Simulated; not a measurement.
# λ, α²F and ρ(T) of ZrB2 (P6/mmm), part 3 of 4

Each step names its level of theory.

So far. Step 3 (Tight relaxation): The largest force is now zero by symmetry and the largest stress component 0.0039 GPa, small enough for phonons. Step 4 (Phonons by linear response: q 2×2×2, k 6×6×4): Among the solved wavevectors the lowest mode, translations apart, is 205 cm⁻¹, so these are real on this k mesh. The relaxed cell has a = 3.172, c = 3.542 Å (conventional setting).

## (5) Resistivity: q 2×2×2, k 6×6×4, scattering 12×12×8

Level of this step: DFT PBE, scalar-relativistic, plane waves, PAW.

A first run on coarse meshes.

input.yaml reads:

```yaml
crystal:
  lattice:
    - [3.1715708854, 0.0, 0.0]
    - [-1.5857854427, 2.7466609567, 0.0]
    - [0.0, 0.0, 3.5420140007]
  atoms:
    - { symbol: Zr, position: [0.0, 0.0, 0.0] }
    - { symbol: B, position: [0.3333333333, 0.6666666667, 0.5] }
    - { symbol: B, position: [0.6666666667, 0.3333333333, 0.5] }
kpoints:
  mp_grid: { grid: [6, 6, 4] }
hamiltonian:
  xc: pbe
scf:
  occupations: { method: methfessel_paxton, width: 0.2 }
output:
  eigenvalues: true
phonons:
  method: dfpt
  qmesh: [2, 2, 2]
  temperatures: { t_max: 1000, t_step: 50 }
  qpath:
    path:
      - [[0.0, 0.0, 0.0], [0.5, 0.0, 0.0], [0.33333333, 0.33333333, 0.0], [0.0, 0.0, 0.0], [0.0, 0.0, 0.5], [0.5, 0.0, 0.5], [0.33333333, 0.33333333, 0.5], [0.0, 0.0, 0.5]]
      - [[0.5, 0.0, 0.5], [0.5, 0.0, 0.0]]
      - [[0.33333333, 0.33333333, 0.5], [0.33333333, 0.33333333, 0.0]]
    npoints: 10
  electrical_resistivity:
    mesh: [12, 12, 8]
    temperatures: [20.0, 50.0, 77.0, 100.0, 150.0, 200.0, 300.0, 400.0, 600.0, 800.0]
  superconductivity: { mesh: [12, 12, 8], eliashberg_equations: false }
  electron_occupations: "off"
```

On the command line:

```
$ dft run input.yaml --threads 4 --pin off --max-ram 10240MiB --backend cpu --events-out ev --progress --plain --runs-dir out
```

Numbers of over 12 decimals in the logs are rounded to 6 here.

Log:

```text
[...]
Crystal: 3 atoms, lattice volume = 30.855 Å³
Basis set: ecut = 420 eV, 575 PW (Γ), exchange–correlation on 48×48×48 points (8 copies of the dense FFT grid, shifted against one another)
Bands: 13, of which v1, the nominal top of the filled ones, is band 9 counted from 1 (8 counted from 0)
Symmetry: 24 space group operations
k-points: 21 of 144
[...]
SCF iter   1: F=—  HF=-4498.673872 eV  |F-HF|=—  |Δ(HF+E_count)|=         —  Δρ=2.58e-3  dr2=1.95e-3  ethr=1.77e-3  ⟨swp⟩=4.9  Hψ=1326  notcnv=0
[...]
SCF iter   7: F=-4498.673458 eV  HF=-4498.673458 eV  |F-HF|=0.00e0  |Δ(HF+E_count)|=  1.44e-10  S|Δr|=    0.00e0  Δρ=1.78e-7  dr2=4.81e-12  ethr=1.00e-12  ⟨swp⟩=5.4  Hψ=1118  notcnv=0
SCF 1 converged in 7 iterations: F = -4498.673458 eV  dr2 = 4.81e-12
[...]
SCF iter   4: F=-4498.673458 eV  HF=-4498.673458 eV  |F-HF|=3.64e-12  |Δ(HF+E_count)|=  1.82e-12  S|Δr|=    0.00e0  Δρ=1.66e-7  dr2=5.48e-12  ethr=1.00e-12  ⟨swp⟩=2.0  Hψ=531  notcnv=0
SCF 2 converged in 4 iterations: F = -4498.673458 eV  dr2 = 5.48e-12
[...]
SCF iter   1: F=—  HF=-4498.673872 eV  |F-HF|=—  |Δ(HF+E_count)|=         —  Δρ=2.58e-3  dr2=1.95e-3  ethr=1.77e-3  ⟨swp⟩=4.9  Hψ=1326  notcnv=0
[...]
SCF iter   7: F=-4498.673458 eV  HF=-4498.673458 eV  |F-HF|=9.09e-13  |Δ(HF+E_count)|=  1.28e-10  S|Δr|=    0.00e0  Δρ=1.78e-7  dr2=4.81e-12  ethr=1.00e-12  ⟨swp⟩=3.0  Hψ=713  notcnv=0
SCF 3 converged in 7 iterations: F = -4498.673458 eV  dr2 = 4.81e-12
[...]
SCF converged after 7 iterations
[...]
Free energy (F): -4498.673458 eV
[...]
Internal energy: -4498.673766 eV  (E = F + TS)
E sigma→0 (E₀):  -4498.673535 eV
Entropy (-TS):   0.000308 eV (0.103 meV/atom)
Fermi energy:    15.367089 eV
[...]
--- Band table (eV; the first three rows and the last of 21) ---
  k-point 0: bands = [... 5 lower, 13.1271, 13.1271, 13.1572, 13.3649, 19.1146, 19.1146, 19.8837, 19.8837]
  k-point 1: bands = [... 5 lower, 10.5432, 13.6947, 13.6947, 15.7937, 17.0398, 17.0398, 18.3524, 18.3524]
  k-point 2: bands = [... 5 lower, 8.7872, 14.7731, 14.7731, 16.0770, 16.0770, 16.5252, 16.5252, 17.5191]
  k-point 20: bands = [... 5 lower, 7.0008, 10.7994, 13.0687, 13.0687, 19.7778, 21.7079, 21.7079, 22.2668]
[...]
ASR residual: 1.462e-4 → 0.000e0 eV/Å²; symmetrization residual: 6.237e-8 eV/Å²
  ASR residual per site (eV/Å²): 1.46e-4 3.30e-5 3.30e-5
  Γ frequencies (cm⁻¹): 0.00 0.00 0.00 436.35 451.88 451.88 543.87 728.01 728.01
--- Phonons (arbitrary-q DFPT): 4 irreducible q on the 2×2×2 mesh ---
[...]
interpolated dispersion: 93 rows × 9 modes
[...]
--- Electrical resistivity: potentials and phonons of a 2×2×2 supercell ---
  scattering by harmonic phonons alone, with no dipole-dipole term; scattering by other electrons, impurities, surfaces and spin disorder is left out, and so is spin–orbit coupling
  the resistivity is that of a variational response, whose dependence on the energy is improved iteratively
  at the Fermi level of each mesh (of a tensor a third of its trace):
           mesh   spin    states/(eV spin)  plasma energy (eV)         λ      λ_tr    ħω_log (meV)
        12×12×8                     0.1185              4.0153    0.0979    0.1035          43.759
          6×6×4                     0.1429              4.4851    0.1202    0.1281          45.876
  resistivity on the deck's mesh, µΩ·cm:
     T (K)       trace/3  mesh converged            xx            yy            zz    lowest order   relaxation time
     20.00     1.2461e-4              no     1.1663e-4     1.1663e-4     1.4058e-4       5.1016e-4         1.9184e-4
     50.00     2.7690e-2              no     2.3090e-2     2.3090e-2     3.6888e-2       5.3261e-2         2.8875e-2
     77.00     2.0135e-1              no     1.6145e-1     1.6145e-1     2.8115e-1       3.0400e-1         2.0421e-1
    100.00     5.0363e-1              no     3.9423e-1     3.9423e-1     7.2242e-1       6.6066e-1         5.0097e-1
    150.00      1.4916e0              no      1.1468e0      1.1468e0      2.1813e0        1.7240e0          1.4558e0
    200.00      2.7665e0              no      2.1334e0      2.1334e0      4.0328e0        3.0529e0          2.6875e0
    300.00      5.7358e0              no      4.4879e0      4.4879e0      8.2318e0        6.0591e0          5.5636e0
    400.00      8.8123e0              no      6.9758e0      6.9758e0      1.2485e1        9.1526e0          8.5518e0
    600.00      1.4733e1              no      1.1842e1      1.1842e1      2.0516e1        1.5225e1          1.4316e1
    800.00      2.0395e1              no      1.6550e1      1.6550e1      2.8085e1        2.1212e1          1.9833e1
  mean free path at 20 K (of a tensor a third of its trace): 3384620 nm by what each carries, 2287534 by the Fermi surface alone
  Hall coefficient in a weak field at 20 K (a third of the trace): -2.606e-9 m³/C (how far it moves between the two finest meshes is not known); by each state's relaxation time: -3.632e-9 m³/C; by a constant relaxation time: -2.055e-9 m³/C
[...]
the resistivity times a path that all electrons share, by the Fermi surface of the deck's mesh alone (a third of the trace): 2.877e-15 Ω·m²
  not converged in the mesh (λ; λ_tr; the resistivity at 20 K by 95.63 %; the resistivity at 50 K by 35.46 %; the resistivity at 77 K by 17.94 %; the resistivity at 100 K by 12.65 %; the resistivity at 150 K by 7.95 %; the resistivity at 200 K by 6.14 %; the resistivity at 300 K by 4.50 %; the resistivity at 400 K by 4.12 %; the resistivity at 600 K by 5.43 %; the resistivity at 800 K by 6.84 %): between neighbouring [...]
  vibrations of 8 cells: unjudged by the run; compare a larger repeat
  the changes of the potential over all sites missed a rigid shift's by 0.00 % (the site terms' by 0.01 %)
  between the force constants' wavevectors the phonons are obtained by Fourier interpolation alone: phonons.electron_occupations is off
--- Superconductivity: potentials and phonons of a 2×2×2 supercell ---
  pairing by harmonic phonons, in the closed forms alone; spin fluctuations are left out, and so is spin–orbit coupling
           mesh         λ    ħω_log (meV)  μ* declared at (meV)
        12×12×8    0.0979          43.759               54.863
          6×6×4    0.1202          45.876               56.323
  λ by the species' shares of the modes' patterns: Zr 0.0503, B 0.0477
  transition temperature on the deck's mesh (K), isotropic and anisotropic, restricted to the Fermi surface (FSR) and over the full bandwidth (FBW), and the last with the density of states resolved in a narrower window:
        μ*   McMillan   Allen–Dynes      iso. FSR      iso. FBW    aniso. FSR    aniso. FBW  narrow window
      0.08      0.000         0.000             -             -             -             -              -
      0.10          -             -             -             -             -             -              -
      0.12          -             -             -             -             -             -              -
      0.13          -             -             -             -             -             -              -
      0.14          -             -             -             -             -             -              -
      0.16          -             -             -             -             -             -              -
      0.20          -             -             -             -             -             -              -
  not judged without the Eliashberg equations: between neighbouring meshes, the two finest first, λ moves by 22.71 %
  vibrations of 8 cells: unjudged by the run; compare a larger repeat
[...]
```

Wall time 18 s (4 threads of Arm Neoverse V2, shared host); peak memory 0.56 GiB; 64 s of CPU time.

Numbers from this step:

```yaml
resistivity_at_300_k: 5.736 μΩ cm, mean of the axes
coupling_constant_lambda: 0.09793
density_of_states_at_the_fermi_level: 0.1185 states/eV a spin and cell
log_mean_phonon_energy_omega_log: 43.76 meV
transport_coupling_constant_lambda_tr: 0.1006, 0.1006, 0.1092 (xx, yy, zz)
drude_plasma_energy: 4.289, 4.289, 3.402 eV (xx, yy, zz)
resistivity_times_mean_free_path: 24.74, 24.74, 36.83 × 10⁻¹⁶ Ω m² (xx, yy, zz)
second_moment_phonon_energy_omega: 54.86 meV
```

The Eliashberg function α²F has structure finer than the step of the table below, so its rows give means over 2.5 meV, whole bins alone (the curve runs from 0.373 to 95.2 meV). Peaks (meV: height): α²F 27.26: 0.139, 29.50: 0.0966, 67.60: 0.0852, 80.30: 0.0554, 91.50: 0.0973; α²F tr 27.26: 0.147, 29.50: 0.119, 67.60: 0.0893, 80.30: 0.069, 91.50: 0.110.

Table of Eliashberg function α²F by phonon energy; means over each step:

```
phonon energy (meV)      α²F   α²F tr
                5.0   1.3e-5   1.3e-5
                7.5   1.2e-4   1.2e-4
               10.0   3.9e-4   3.9e-4
               12.5   9.2e-4   7.2e-4
               15.0  0.00173  0.00122
               17.5  0.00279  0.00209
               20.0  0.00461  0.00379
               22.5  0.00909  0.00885
               25.0   0.0248   0.0246
               27.5   0.0943   0.0990
               30.0   0.0776   0.0884
               32.5   0.0597   0.0608
               35.0   0.0111   0.0135
               37.5        0        0
               40.0        0        0
               42.5        0        0
               45.0        0        0
               47.5        0        0
               50.0   6.8e-5   2.7e-5
               52.5  0.00166  0.00111
               55.0  0.00753  0.00640
               57.5   0.0205   0.0199
               60.0   0.0438   0.0426
               62.5   0.0675   0.0761
               65.0   0.0711   0.0762
               67.5   0.0752   0.0795
               70.0   0.0552   0.0558
               72.5   0.0438   0.0438
               75.0   0.0243   0.0240
               77.5   0.0181   0.0203
               80.0   0.0359   0.0435
               82.5   0.0190   0.0244
               85.0   0.0367   0.0483
               87.5   0.0378   0.0448
               90.0   0.0578   0.0581
               92.5   0.0557   0.0562
```

Resistivity, by row:

```csv
T (K),ρ_xx (μΩ cm),ρ_yy,ρ_zz,"ρ by Ziman's lowest order, mean","ρ by relaxation times, mean",within 2 % of the coarser mesh
20,1.17e-4,1.17e-4,1.41e-4,5.10e-4,1.92e-4,no
50,0.02309,0.02309,0.03689,0.05326,0.02888,no
77,0.1614,0.1614,0.2812,0.304,0.2042,no
100,0.3942,0.3942,0.7224,0.6607,0.501,no
150,1.147,1.147,2.181,1.724,1.456,no
200,2.133,2.133,4.033,3.053,2.687,no
300,4.488,4.488,8.232,6.059,5.564,no
400,6.976,6.976,12.49,9.153,8.552,no
600,11.84,11.84,20.52,15.22,14.32,no
800,16.55,16.55,28.09,21.21,19.83,no
```

By its own test the run is not converged in the mesh. λ = 0.0979 and 5.74 μΩ cm at 300 K. By the run's own test λ moves by 23 % between its two finest scattering meshes.

## (6) Coupling and resistivity: q 3×3×2, k 9×9×6, scattering 12×12×12

The next rung changes the q mesh, which sets the reach of the force constants and couplings; the k mesh of the density and its response; the scattering mesh, which samples the Fermi surface.

input.yaml, the sections that differ from step 5:

```yaml
kpoints:
  mp_grid: { grid: [9, 9, 6] }
phonons:
  method: dfpt
  qmesh: [3, 3, 2]
  temperatures: { t_max: 1000, t_step: 50 }
  qpath:
    path:
      - [[0.0, 0.0, 0.0], [0.5, 0.0, 0.0], [0.33333333, 0.33333333, 0.0], [0.0, 0.0, 0.0], [0.0, 0.0, 0.5], [0.5, 0.0, 0.5], [0.33333333, 0.33333333, 0.5], [0.0, 0.0, 0.5]]
      - [[0.5, 0.0, 0.5], [0.5, 0.0, 0.0]]
      - [[0.33333333, 0.33333333, 0.5], [0.33333333, 0.33333333, 0.0]]
    npoints: 10
  electrical_resistivity:
    mesh: [12, 12, 12]
    temperatures: [20.0, 50.0, 77.0, 100.0, 150.0, 200.0, 300.0, 400.0, 600.0, 800.0]
  superconductivity: { mesh: [12, 12, 12] }
# crystal, hamiltonian, scf, output: as in step 5
```

Log:

```text
[...]
Crystal: 3 atoms, lattice volume = 30.855 Å³
Basis set: ecut = 420 eV, 575 PW (Γ), exchange–correlation on 48×48×48 points (8 copies of the dense FFT grid, shifted against one another)
Bands: 13, of which v1, the nominal top of the filled ones, is band 9 counted from 1 (8 counted from 0)
Symmetry: 24 space group operations
k-points: 48 of 486
[...]
converged in the mesh: between neighbouring meshes, the two finest first, λ moves by 1.71 % and 13.46 % and the anisotropic transition temperature over the full bandwidth at μ* = 0.13 by nothing (neither mesh has one) and nothing (neither mesh has one); converged means that the two finest part by at most 2.00 % and 5.00 %
  vibrations of 18 cells: unjudged by the run; compare a larger repeat
[...]
[key lines of the parts left out:]
SCF converged after 7 iterations
Free energy (F): -4498.712973 eV
Fermi energy:    15.779962 eV
```

Run time: 46 s. Hardware: 4 threads; peak memory 0.6 GiB.

This step gave:

| Property | Result |
| --- | --- |
| zero point energy | 0.2660 eV/cell |
| highest frequency, solved or plainly interpolated | 770.8 cm⁻¹ |
| Debye temperature (second moment) | 959 K |
| resistivity at 300 K | 5.52 μΩ cm, mean of the axes |
| coupling constant λ | 0.1113 |
| density of states at the Fermi level | 0.1333 states/eV a spin and cell |
| log mean phonon energy ħω_log | 43.92 meV |
| transport coupling constant λ_tr | 0.1132, 0.1132, 0.125 (xx, yy, zz) |
| Drude plasma energy | 4.189, 4.189, 4.192 eV (xx, yy, zz) |
| resistivity times mean free path | 25.15, 25.15, 24.97 × 10⁻¹⁶ Ω m² (xx, yy, zz) |
| second-moment phonon energy ħω₂ | 55.44 meV |

Phonon-limited, linearised Boltzmann equation on a 12x12x12 mesh. Resistivity against temperature; values in μΩ cm:

```csv
temperature (K),along x,along z
20,1.7e-4,2.2e-4
50,0.0270,0.0267
77,0.191,0.204
100,0.470,0.519
150,1.36,1.55
200,2.52,2.88
300,5.27,6.02
400,8.15,9.31
600,13.7,15.8
800,18.9,22.2
```

By its own test the run is not converged in the mesh. λ = 0.111 and 5.52 μΩ cm at 300 K, against 0.0979 and 5.74 in the run with q 2×2×2, k 6×6×4, scattering 12×12×8 (+13.7 % and -3.8 %). The run's own test puts 15 % between its two finest meshes on the component of the resistivity at 300 K that moves most, more than that change.

## (7) Resistivity, another input

A variant of the input.

input.yaml, the sections that differ from step 6:

```yaml
kpoints:
  mp_grid: { grid: [6, 6, 4] }
scf:
  occupations: { method: methfessel_paxton, width: 0.2 }
  max_iter: 80
phonons:
  method: dfpt
  qmesh: [2, 2, 2]
  temperatures: { t_max: 1000, t_step: 50 }
  qpath:
    path:
      - [[0.0, 0.0, 0.0], [0.5, 0.0, 0.0], [0.33333333, 0.33333333, 0.0], [0.0, 0.0, 0.0], [0.0, 0.0, 0.5], [0.5, 0.0, 0.5], [0.33333333, 0.33333333, 0.5], [0.0, 0.0, 0.5]]
      - [[0.5, 0.0, 0.5], [0.5, 0.0, 0.0]]
      - [[0.33333333, 0.33333333, 0.5], [0.33333333, 0.33333333, 0.0]]
    npoints: 10
  electrical_resistivity:
    mesh: [12, 12, 8]
    temperatures: [20.0, 50.0, 77.0, 100.0, 150.0, 200.0, 300.0, 400.0, 600.0, 800.0]
  electron_occupations: "off"
  amplitude: 0.01
# crystal, hamiltonian, output: as in step 6
```

Log:

```text
Error: invalid value for `phonons.amplitude`: set with method: dfpt — a finite-displacement knob (the displacement step); dfpt computes the analytic response in the run's own cell, with no displaced geometries; remove amplitude or use method: fd, without the keys that are dfpt's alone (method's entry in the input reference names them)
```

It took 0.02 s on 4 threads; peak memory 0.031 GiB.

The program refused the input before any cycle.

The program's message: “Error: invalid value for `phonons.amplitude`: set with method: dfpt — a finite-displacement knob (the displacement step); dfpt computes the analytic response in the run's own cell, with no displaced g …”

The fault put into the input: a finite-displacement key under linear response.

(Part 3 of 4 ends here.)

[Logs are printed without paths, hosts, clocks, repeated set-up lines and the standing remarks that a program may print on its own settings, such as how far it seeks lower states.]

[Hosts, paths, dates, database ids (printed as entryN), source tags and the programs' standing remarks are cut or masked in the printed files.]
